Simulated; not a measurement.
# Simulated STM of Co monolayer on Cr(100), started antiferromagnetic, part 3 of 3

Wanted: filled- and empty-state images of Co monolayer on Cr(100), started antiferromagnetic.

Plane-wave DFT, PBE, built-in PAW (the session's first sound run).

So far. Step 2 (Relaxing the slab): The work function of the upper face is 4.52 eV.

### 3. Band densities for the images (continued)

Level of this step: plane-wave DFT, PBE, built-in PAW; Tersoff-Hamann images.

Projected DOS per atom over height of the atomic layer and energy from the Fermi level. Layers: Cr2 Cr2 Cr2 Cr2 Cr2 Co2 from below.

Ten even steps from '0' (0.12 states/eV) to '9' (3.58 states/eV), each cell a mean:
```
454540
577750
679862
424585
322265
211123
101122
221223
522325
844438
344338
555335
454434
344435
343349
243235
233334
123334
012222
011221
000000
000000
```
Columns: height of the atomic layer (Å) from 8.5 to 15.5 (not evenly spaced); rows upwards: energy from the Fermi level (eV) from -4.97 to 1.75.

Site moment by atom:

```
atom  site moment (μB)
 Cr1              2.59
 Cr2              2.59
 Cr3             -1.49
 Cr4             -1.49
 Cr5              1.00
 Cr6              1.00
 Cr7             -0.76
 Cr8             -0.92
 Cr9              0.50
Cr10              0.50
Co11              1.38
Co12             -1.45
```

Spin density in the ca plane at fractional y = 0.000, with atoms of Cr and Co within 0.2 Å of it.

Ten even steps from '0' (-1.8 e/Å³) to '9' (4.1 e/Å³), each cell a mean:
```
33333222002233221122333564333333333333333333
33333322222233322223333333333333333333333333
33333333222333332233333333333333333333333333
33334433333333333333333333333333333333333333
33346743333344333333333333333333333333333333
33347843333355333333443333333333333333333333
33335533333333333333333333333333333333333333
33333333323333333333333333333333333333333333
33333332222333322223333333333333333333333333
33333322112233222222333343333333333333333333
33333222002233221122333795333333333333333333
```
Columns run along c (16.0 Å, from fractional 0.28 to 0.95 of the cell), rows up along a (4.1 Å). Atoms in or near the plane, at fractional coordinates: Cr at (0.35, 0.50), Cr at (0.41, 0.00), Cr at (0.47, 0.50), Cr at (0.53, 0.00), Cr at (0.59, 0.50), Co at (0.64, 0.00).

Band density in the ca plane at fractional y = 0.000, with atoms of Cr and Co within 0.2 Å of it.

Values in units of 1e-2 Å⁻³, 6 rows by 16 columns, each cell a mean:
```
0.1 0.2 0.5 1.3 0.1 0.5 1.0 0.1 4.3 1.9 0.1 0.0 0.0 0.0 0.0 0.0
0.2 0.3 0.2 0.2 0.3 0.1 0.2 0.6 0.3 0.2 0.1 0.0 0.0 0.0 0.0 0.0
0.4 3.8 2.1 0.2 2.8 0.8 0.3 5.4 0.9 0.1 0.0 0.0 0.0 0.0 0.0 0.0
0.3 2.3 1.2 0.1 1.8 0.5 0.2 3.6 0.7 0.1 0.0 0.0 0.0 0.0 0.0 0.0
0.1 0.2 0.2 0.3 0.2 0.2 0.2 0.3 0.3 0.3 0.1 0.0 0.0 0.0 0.0 0.0
0.1 0.2 0.6 2.0 0.1 0.7 1.4 0.1 8.8 3.4 0.1 0.0 0.0 0.0 0.0 0.0
```
Columns run along c (16.0 Å, from fractional 0.28 to 0.95 of the cell), rows up along a (4.1 Å). Atoms in or near the plane, at fractional coordinates: Cr at (0.35, 0.50), Cr at (0.41, 0.00), Cr at (0.47, 0.50), Cr at (0.53, 0.00), Cr at (0.59, 0.50), Co at (0.64, 0.00).

Band density in the ca plane at fractional y = 0.000, with atoms of Cr and Co within 0.2 Å of it.

Values in units of 1e-1 Å⁻³, 6 rows by 16 columns, each cell a mean:
```
0.1 0.1 0.3 0.8 0.1 0.5 0.9 0.1 2.3 1.1 0.1 0.0 0.0 0.0 0.0 0.0
0.1 0.3 0.2 0.1 0.2 0.1 0.2 0.3 0.2 0.2 0.0 0.0 0.0 0.0 0.0 0.0
0.2 2.0 0.9 0.1 1.3 0.4 0.2 2.9 0.5 0.1 0.0 0.0 0.0 0.0 0.0 0.0
0.1 1.3 0.6 0.1 0.9 0.3 0.2 1.9 0.4 0.1 0.0 0.0 0.0 0.0 0.0 0.0
0.1 0.2 0.2 0.2 0.1 0.2 0.2 0.2 0.2 0.2 0.1 0.0 0.0 0.0 0.0 0.0
0.1 0.1 0.3 1.2 0.1 0.7 1.4 0.1 4.6 1.9 0.1 0.0 0.0 0.0 0.0 0.0
```
Columns run along c (16.0 Å, from fractional 0.28 to 0.95 of the cell), rows up along a (4.1 Å). Atoms in or near the plane, at fractional coordinates: Cr at (0.35, 0.50), Cr at (0.41, 0.00), Cr at (0.47, 0.50), Cr at (0.53, 0.00), Cr at (0.59, 0.50), Co at (0.64, 0.00).

By hand: a state at energy E under a flat barrier decays with κ = 0.512 √(barrier in eV) Å⁻¹. For the window at +0.1 V the mean barrier is 4.52 − (+0.05) = 4.47 eV, so κ = 1.08 Å⁻¹ for states at the zone centre; the fit gives 1.13 Å⁻¹. It is larger, as for states with momentum along the surface, which decay faster.

Over the biases and setpoints the corrugation runs from 0.078 to 0.18 Å.

### 4. Varying the input

A run with a changed input: it repeats the earlier run that gave the images with kpoints.mp_grid.grid from [16, 16, 1] to [4, 4, 1]; its output block differs too.

input.yaml

```yaml
crystal:
  lattice:
    - [4.0729350596, 0.0, 0.0]
    - [0.0, 4.0729350596, 0.0]
    - [0.0, 0.0, 24.1191942446]
  atoms:
    - { symbol: Cr, position: [0.0, 0.5, 0.3524164163], spin: 2.0 }
    - { symbol: Cr, position: [0.5, 0.0, 0.3524164163], spin: 2.0 }
    - { symbol: Cr, position: [0.0, 0.0, 0.4121199033], spin: -2.0 }
    - { symbol: Cr, position: [0.5, 0.5, 0.4121199033], spin: -2.0 }
    - { symbol: Cr, position: [0.0, 0.5, 0.4725347268], spin: 2.0 }
    - { symbol: Cr, position: [0.5, 0.0, 0.4725347268], spin: 2.0 }
    - { symbol: Cr, position: [0.0, 0.0, 0.5310307924], spin: -2.0 }
    - { symbol: Cr, position: [0.5, 0.5, 0.5305194828], spin: -2.0 }
    - { symbol: Cr, position: [0.0, 0.5, 0.5905067605], spin: 2.0 }
    - { symbol: Cr, position: [0.5, 0.0, 0.5905067605], spin: 2.0 }
    - { symbol: Co, position: [0.0, 0.0, 0.6431717491], spin: 3.0 }
    - { symbol: Co, position: [0.5, 0.5, 0.6407730808], spin: -3.0 }
magnetization:
  spin_polarized: true
kpoints:
  mp_grid: { grid: [4, 4, 1] }
hamiltonian:
  xc: pbe
scf:
  occupations: { method: fermi_dirac, width: 0.05 }
  convergence: { dr2_threshold: 1.0e-09 }
  n_extra_bands: 25
efield:
  axis: 3
  dipole_correction: true
  ramp_position: 0.97
  ramp_width: 0.06
output:
  band_densities: [{ e_range: [-0.5, 0] }, { e_range: [0, 0.5] }]
  write_potential: true
  write_density: true
  volumetric_format: npy
```

Started as:

```bash
$ dft run input.yaml --threads 4 --pin off --max-ram 6144MiB --backend cpu --events-out ev --progress --plain --runs-dir out
```

Numbers of over 12 decimals in the logs are rounded to 6 here.

Output:

```text
[...]
Crystal: 12 atoms, lattice volume = 400.108 Å³
Basis set: ecut = 420 eV, 7849 PW (Γ)
Bands: 112, of which v1, the nominal top of the filled ones, is band 87 counted from 1 (86 counted from 0)
Symmetry: 8 space group operations
k-points: 6 of 16
[...]
Starting moments: Σ|m| = 26 μB on 12 of 12 sites
[...]
SCF iter   1: F=—  HF=-44046.405294 eV  |F-HF|=—  |Δ(HF+E_count)|=         —  Δρ=9.19e-2 (↑9.19e-2 ↓8.08e-2)  dr2=8.06e1  dr2_m=1.28e1  M=2.195 μB ∫|m|=11.743 μB  β_m=0.66  ethr=3.10e-3  p=-0.000 e·Å  D=-2.86e-7 V/Å  ΔV_dip=0.00 eV  dr2_dipole=6.08e0  V_vac-E_F(+/−)=6.60/6.60 eV  ⟨swp⟩=8.8  Hψ=6374  notcnv=0
[...]
SCF iter  21: F=-44023.423457 eV  HF=-44023.423457 eV  |F-HF|=3.49e-10  |Δ(HF+E_count)|=  3.86e-10  Δρ=7.41e-8 (↑7.41e-8 ↓6.69e-8)  dr2=5.66e-11  dr2_m=5.42e-12  M=4.145 μB ∫|m|=17.580 μB  ethr=1.00e-12  p=-0.077 e·Å  D=-3.47e-2 V/Å  ΔV_dip=0.84 eV  dr2_dipole=4.14e-12  V_vac-E_F(+/−)=4.54/3.70 eV  ⟨swp⟩=9.8  Hψ=4516  notcnv=0
SCF 1 converged in 21 iterations: F = -44023.423457 eV  dr2 = 5.66e-11
[...]
SCF converged after 21 iterations
Magnetization: 4.1449 μB (89.0725 up, 84.9275 down)
Absolute magnetization: 17.5807 μB (∫|ρ↑−ρ↓|, with the PAW one-centre terms)
[...]
Per-site moments (μB) at R_I (Å): [(2.610311, 1.028838), (2.610311, 1.028838), (-1.512509, 1.028838), (-1.503549, 1.028838), (1.023880, 1.019061), (1.023880, 1.019061), (-0.755325, 1.021950), (-0.928353, 1.019061), (0.462737, 0.977640), (0.462737, 0.977640), (1.404164, 0.990060), (-1.456486, 0.977640)]
Free energy (F): -44023.423457 eV
[...]
Internal energy: -44023.340014 eV  (E = F + TS)
E sigma→0 (E₀):  -44023.381735 eV
Entropy (-TS):   -0.083443 eV (-6.954 meV/atom)
Fermi energy:    4.077648 eV
Dipole field:    D = -0.034672 V/Å  (p = -0.076666 e·Å, saw-weighted, corrected)
Work function:   Φ+ = 4.5362 eV   Φ− = 3.6999 eV
[...]
--- Band table (eV; the first three rows and the last of 12) ---
  k-point 0 ↑: bands = [... 83 lower, 3.3798, 3.6137, 3.6137, 3.6381, 3.8431, 3.9487, 4.2317, 4.2352, ... 21 higher]
  k-point 1 ↑: bands = [... 83 lower, 3.1622, 3.3796, 3.5873, 3.7071, 3.7632, 3.9043, 4.0467, 4.1395, ... 21 higher]
  k-point 2 ↑: bands = [... 83 lower, 2.8138, 2.8980, 2.9707, 3.3595, 3.4120, 3.6410, 4.1618, 4.2058, ... 21 higher]
  k-point 5 ↓: bands = [... 83 lower, 3.7771, 4.2896, 4.3932, 4.5442, 4.5442, 4.6241, 4.7646, 4.7646, ... 21 higher]
--- Band densities, each state counted as filled ---
  window                                       electrons  max residual (eV)  cut levels
  e_range: [-0.5, 0]                 2.937500 + 1.375000             2.2e-6           0
  e_range: [0, 0.5]                  4.750000 + 2.625000             1.1e-5           0
```

Elapsed: 23 s, on 4 threads of AMD EPYC 9R14 (Zen 4), shared host; peak memory 1.5 GiB.

```
                                                     quantity  this run  earlier run  difference
                               work function, upper face (eV)     4.536        4.523       0.013
                               work function, lower face (eV)     3.700        3.719      -0.019
                                dipole along the normal (e·Å)  -0.07667     -0.07370     -0.0030
                                            total moment (μB)     4.145        4.246       -0.10
                               decay constant at -0.5 V (Å⁻¹)     1.144        1.151     -0.0074
               corrugation at -0.5 V, setpoint from 3.5 Å (Å)   0.07806       0.1030      -0.025
corrugation at -0.5 V, setpoint from 3.5 Å, polarised tip (Å)   0.08887      0.07157       0.017
                               decay constant at +0.5 V (Å⁻¹)     1.099        1.099     -5.9e-4
               corrugation at +0.5 V, setpoint from 3.5 Å (Å)    0.1182      0.08115       0.037
```

What moves beyond 0.01 in its unit (for the dipole 0.5 % and 5e-5 e·Å, for corrugations under 0.1 Å a tenth of their size): dipole along the normal (-0.00296 e·Å), total moment (-0.101 μB), corrugation at +0.5 V, setpoint from 3.5 Å (+0.037 Å), corrugation at -0.5 V, setpoint from 3.5 Å (-0.025 Å) and corrugation at -0.5 V, setpoint from 3.5 Å, polarised tip (+0.0173 Å), among others.

The change shows in the results, which are not taken further.

### 5. Varying the input

Another changed input: it repeats the earlier run that gave the images with crystal.symmetry to detect: false and scf.mixing.preconditioner to resta; its output block differs too.

input.yaml, as its differences from that of step 4:

```diff
@@ -18,2 +18,3 @@
     - { symbol: Co, position: [0.5, 0.5, 0.6407730808], spin: -3.0 }
+  symmetry: { detect: false }
 magnetization:
@@ -21,3 +22,3 @@
 kpoints:
-  mp_grid: { grid: [4, 4, 1] }
+  mp_grid: { grid: [16, 16, 1] }
 hamiltonian:
@@ -28,2 +29,3 @@
   n_extra_bands: 25
+  mixing: { preconditioner: resta }
 efield:
```

Output:

```text
[...]
Crystal: 12 atoms, lattice volume = 400.108 Å³
Basis set: ecut = 420 eV, 7849 PW (Γ)
Bands: 112, of which v1, the nominal top of the filled ones, is band 87 counted from 1 (86 counted from 0)
Symmetry: 1 space group operations
k-points: 130 of 256 (time reversal used)
[...]
Starting moments: Σ|m| = 26 μB on 12 of 12 sites
[...]
SCF iter   1: F=—  HF=-44046.278011 eV  |F-HF|=—  |Δ(HF+E_count)|=         —  Δρ=9.01e-2 (↑9.01e-2 ↓8.12e-2)  dr2=8.00e1  dr2_m=1.24e1  M=2.685 μB ∫|m|=12.207 μB  β_m=0.90  ethr=3.10e-3  p=-0.000 e·Å  D=-2.86e-7 V/Å  ΔV_dip=0.00 eV  dr2_dipole=5.74e0  V_vac-E_F(+/−)=6.61/6.61 eV  ⟨swp⟩=8.4  Hψ=135449  notcnv=0  defer=36
[...]
SCF iter   2: F=—  HF=-44082.144140 eV  |F-HF|=—  |Δ(HF+E_count)|=    3.59e1  Δρ=1.26e-1 (↑1.24e-1 ↓1.26e-1)  dr2=5.01e3  dr2_m=5.19e0  M=2.132 μB ∫|m|=10.304 μB  β_m=0.91  ethr=3.10e-3  p=-1.512 e·Å  D=-6.84e-1 V/Å  ΔV_dip=16.49 eV  dr2_dipole=3.62e3  V_vac-E_F(+/−)=11.96/-4.53 eV  ⟨swp⟩=24.3  Hψ=323868  notcnv=1  defer=2015  κ⁻¹=1.0e0(r=1)
density mixer auto → broyden: no gap read (density of states about μ 2.98 of a free-electron gas's, 98 screened modes)
SCF iter   3: F=—  HF=-44026.622283 eV  |F-HF|=—  |Δ(HF+E_count)|=    5.55e1  Δρ=5.98e-2 (↑5.14e-2 ↓5.98e-2)  dr2=2.38e2  dr2_m=6.17e0  M=2.427 μB ∫|m|=10.546 μB  β_m=1.00  ethr=3.10e-3  p=0.564 e·Å  D=2.55e-1 V/Å  ΔV_dip=-6.15 eV  dr2_dipole=9.89e1  V_vac-E_F(+/−)=2.86/8.99 eV  ⟨swp⟩=13.2  Hψ=195074  notcnv=0  defer=1888  κ⁻¹=4.0e-3(r=2)
[...]
SCF iter  38: F=-44023.415925 eV  HF=-44023.415925 eV  |F-HF|=2.18e-10  |Δ(HF+E_count)|=  2.91e-11  Δρ=1.82e-7 (↑1.71e-7 ↓1.82e-7)  dr2=2.04e-10  dr2_m=8.81e-11  M=4.246 μB ∫|m|=17.539 μB  ethr=1.00e-12  p=-0.074 e·Å  D=-3.33e-2 V/Å  ΔV_dip=0.80 eV  dr2_dipole=5.67e-12  V_vac-E_F(+/−)=4.52/3.72 eV  ⟨swp⟩=1.8  Hψ=62801  notcnv=0
SCF 1 converged in 38 iterations: F = -44023.415925 eV  dr2 = 2.04e-10
[...]
WARN: The input density's exchange-correlation potential varies sharply where the density is thin. Do not read a vacuum level from v_tot or v_xc, or from such a field of the output density. On a cell that repeats whose density bears no net charge and no dipole along the vacuum's axis use v_es (v_loc + v_h of the components); under efield.dipole_correction with no amplitude use v_es + v_field, which holds any external [...]
this state was not tested for a lower state beside it, because the mixer in use, unlike msr1, does not test its closes by its own steps (another_mixer; see scf.mixing.algorithm and scf.lower_state_search)
SCF converged after 38 iterations
an eigenvalue changed by more than its tolerance at an iteration that met the thresholds in force, so the SCF went on 2 times: the last check was not made
the last check of whether an eigenvalue changes by more than its tolerance under the output density was not made (no_room)
Magnetization: 4.2455 μB (89.1228 up, 84.8772 down)
Absolute magnetization: 17.5397 μB (∫|ρ↑−ρ↓|, with the PAW one-centre terms)
[...]
Per-site moments (μB) at R_I (Å): [(2.588840, 1.028838), (2.588840, 1.028838), (-1.492746, 1.028838), (-1.487270, 1.028838), (1.002370, 1.019061), (1.002370, 1.019061), (-0.763703, 1.021950), (-0.924622, 1.019061), (0.502680, 0.977640), (0.502680, 0.977640), (1.384863, 0.990060), (-1.447590, 0.977640)]
Free energy (F): -44023.415925 eV
[...]
Internal energy: -44023.344238 eV  (E = F + TS)
E sigma→0 (E₀):  -44023.380081 eV
Entropy (-TS):   -0.071687 eV (-5.974 meV/atom)
Fermi energy:    4.070620 eV
Dipole field:    D = -0.033327 V/Å  (p = -0.073691 e·Å, saw-weighted, corrected)
Work function:   Φ+ = 4.5228 eV   Φ− = 3.7189 eV
[...]
--- Band table (eV; the first three rows and the last of 260) ---
  k-point 0 ↑: bands = [... 83 lower, 3.3951, 3.6019, 3.6019, 3.6374, 3.8525, 3.9160, 4.2302, 4.2512, ... 21 higher]
  k-point 1 ↑: bands = [... 83 lower, 3.3868, 3.5383, 3.5907, 3.7269, 3.8851, 3.9490, 4.2388, 4.2416, ... 21 higher]
  k-point 2 ↑: bands = [... 83 lower, 3.4264, 3.4448, 3.6177, 3.8586, 3.8775, 4.0307, 4.1919, 4.2564, ... 21 higher]
  k-point 129 ↓: bands = [... 83 lower, 3.8034, 4.3087, 4.4042, 4.5424, 4.5424, 4.6293, 4.7675, 4.7675, ... 21 higher]
--- Band densities, each state counted as filled ---
  window                                       electrons  max residual (eV)  cut levels
  e_range: [-0.5, 0]                 2.886719 + 1.710938             3.1e-6           0
  e_range: [0, 0.5]                  4.750000 + 2.648438             3.5e-4           0
```

It took 24 min on 4 threads; peak memory 5.1 GiB; 86 min of CPU time.

Numbers from this step:

- dipole along the normal: -0.07369 e·Å
- step between the vacuum levels: 0.8038 eV

Tip height over the top atom over a1 and a2. Constant current at the density 8.599e-05 e/Å^3, sample bias -0.5 V.

Ten even steps from '0' (3.47 Å) to '9' (3.57 Å), each cell a mean:
```
111111111000000000000011111111
111111111111000000011111111111
111111111111111111111111111111
111111122222233333222222111111
111111222333444444433322211111
001112233445555555554433221110
000112334556677777665543321100
000112344567788888776544321100
000112345677889998877654321100
000112345678899999887654321100
000112345678999999987654321100
000112345678999999987654321100
000112345678899999887654321100
000112345567788888776554321100
000112334556677777665543321100
001112233445566666554433221110
111112223334444444443332221111
111111222223333333332222211111
111111111122222222222111111111
111111111111111111111111111111
111111111000000000000011111111
111111110000000000000001111111
```
Columns: a1 from 0 to 0.967; rows upwards: a2 from 0 to 0.967.

Tip height over the top atom over a1 and a2. Constant current at the density 9.723e-05 e/Å^3, sample bias -0.5 V, tip polarisation 0.4 along the up spin.

Ten even steps from '0' (3.468 Å) to '9' (3.539 Å), each cell a mean:
```
999987654321100000112345678999
999887654322100000122345678899
888776654332111111123345667788
777666554332222222223345566677
666555544433333333333444555566
444444444444444444444444444444
333333344444455555444444333333
222223334445555555554443332222
011112234455666666655443221111
000012234455666666655443221000
000011234456667776665443211000
000012234456666766665443221000
001112234455666666655443221110
111222334455556665555443322211
333333334444555555544443333333
444444444444444444444444444444
555555444433333333333444455555
776665554433222222233445556667
887776554332211111223345567778
998877654322110001122345677889
999987654321100000112345678999
999987654321100000112345678999
```
Columns: a1 from 0 to 0.967; rows upwards: a2 from 0 to 0.967.

Tip height over the top atom over a1 and a2. Constant current at the density 8.495e-05 e/Å^3, sample bias +0.5 V.

Ten even steps from '0' (3.463 Å) to '9' (3.544 Å), each cell a mean:
```
999887654321100000112345678899
999877654322100000122345677899
888776654332111111123345667788
777666554433222222233445566677
666555544433333333333444555566
444444444444444444444444444444
333333344444555555544444333333
222223334455556665555443332222
011112334455666666655443321111
000012234556667776665543221000
000012234556677777665543221000
000012234556677777665543221000
001112234456666666665443221110
111222334455566666555443322211
233333344445555555554444333333
444444444444444444444444444444
555555444433333333333444455555
776665554433222222233445556667
887776554332211111223345567778
998877654322110001122345677889
999887654321100000112345678899
999987654321100000112345678999
```
Columns: a1 from 0 to 0.967; rows upwards: a2 from 0 to 0.967.

Tip height over the top atom over a1 and a2. Constant current at the density 6.860e-05 e/Å^3, sample bias +0.5 V, tip polarisation 0.4 along the up spin.

Values in Å, 12 rows by 16 columns, each cell a mean:
```
3.48 3.48 3.48 3.47 3.47 3.47 3.46 3.46 3.46 3.46 3.46 3.47 3.47 3.48 3.48 3.48
3.48 3.48 3.48 3.48 3.48 3.48 3.48 3.48 3.48 3.48 3.48 3.48 3.48 3.48 3.48 3.48
3.47 3.47 3.48 3.49 3.50 3.51 3.51 3.52 3.52 3.52 3.51 3.50 3.49 3.48 3.48 3.47
3.46 3.47 3.48 3.50 3.51 3.53 3.54 3.55 3.55 3.55 3.54 3.52 3.51 3.49 3.48 3.47
3.46 3.47 3.48 3.50 3.53 3.55 3.56 3.57 3.58 3.57 3.56 3.54 3.52 3.49 3.47 3.46
3.46 3.47 3.48 3.51 3.53 3.56 3.57 3.58 3.59 3.58 3.57 3.55 3.52 3.50 3.47 3.46
3.46 3.47 3.48 3.51 3.53 3.55 3.57 3.58 3.58 3.58 3.56 3.54 3.52 3.50 3.47 3.46
3.46 3.47 3.48 3.50 3.52 3.54 3.56 3.57 3.57 3.56 3.55 3.53 3.51 3.49 3.47 3.46
3.47 3.47 3.48 3.49 3.51 3.52 3.53 3.54 3.54 3.53 3.53 3.51 3.50 3.49 3.48 3.47
3.47 3.48 3.48 3.48 3.49 3.50 3.50 3.50 3.50 3.50 3.50 3.49 3.49 3.48 3.48 3.47
3.48 3.48 3.48 3.48 3.48 3.47 3.47 3.47 3.47 3.47 3.47 3.47 3.48 3.48 3.48 3.48
3.48 3.48 3.48 3.47 3.47 3.46 3.46 3.46 3.46 3.46 3.46 3.47 3.47 3.47 3.48 3.48
```
Columns: a1 from 0 to 0.967; rows upwards: a2 from 0 to 0.967.

```
                                                     quantity  this run  earlier run  difference
                               work function, upper face (eV)     4.523        4.523     -7.1e-5
                               work function, lower face (eV)     3.719        3.719      5.6e-5
                                dipole along the normal (e·Å)  -0.07369     -0.07370      1.2e-5
                                            total moment (μB)     4.246        4.246      1.9e-6
                               decay constant at -0.5 V (Å⁻¹)     1.151        1.151      3.8e-7
               corrugation at -0.5 V, setpoint from 3.5 Å (Å)    0.1030       0.1030     -9.3e-7
corrugation at -0.5 V, setpoint from 3.5 Å, polarised tip (Å)   0.07157      0.07157     -1.3e-7
                               decay constant at +0.5 V (Å⁻¹)     1.099        1.099      1.9e-6
               corrugation at +0.5 V, setpoint from 3.5 Å (Å)   0.08115      0.08115      7.7e-7
```

Nothing in the table moves by 0.01 in its unit (for the dipole 0.5 % and 5e-5 e·Å). The run took 38 SCF cycles against 20.

### 6. Outcome

* work function: 4.52 eV
* filled states, sample bias -0.1 V, setpoint the mean density at 3.5 Å: corrugation 0.088 Å, highest over Co
* filled states, sample bias -0.5 V, setpoint the mean density at 3.5 Å: corrugation 0.10 Å, highest over Co
* filled states, sample bias -1 V, setpoint the mean density at 3.5 Å: corrugation 0.078 Å, highest over Co
* empty states, sample bias +0.1 V, setpoint the mean density at 3.5 Å: corrugation 0.18 Å, highest over Co
* empty states, sample bias +0.5 V, setpoint the mean density at 3.5 Å: corrugation 0.081 Å, highest over Co
* empty states, sample bias +1 V, setpoint the mean density at 3.5 Å: corrugation 0.13 Å, highest over Co

The bright spots lie over Co in the filled states and over Co in the empty states, with corrugations from 0.078 to 0.18 Å. Between 3 and 5 Å the density falls as exp(−2κz) with κ from 1.10 to 1.18 Å⁻¹, so the current drops by a factor of 9.0 to 10 per ångström. A spin-polarised tip changes the corrugation; over all biases run the largest change is from 0.081 to 0.13 Å. Windows of 0.1 eV or less hold few states of the mesh, so their images are sensitive to sampling. The Tersoff-Hamann model takes an s-wave tip and leaves out forces between tip and sample. The in-plane cell was held at the value typed in, not relaxed. The magnetic order is the one reached from the typed start; other orders were not compared.

[Logs are printed without paths, hosts, clocks, repeated set-up lines and the standing remarks that a program may print on its own settings, such as how far it seeks lower states.]

[Hosts, paths, dates, database ids (printed as entryN), source tags and the programs' standing remarks are cut or masked in the printed files.]
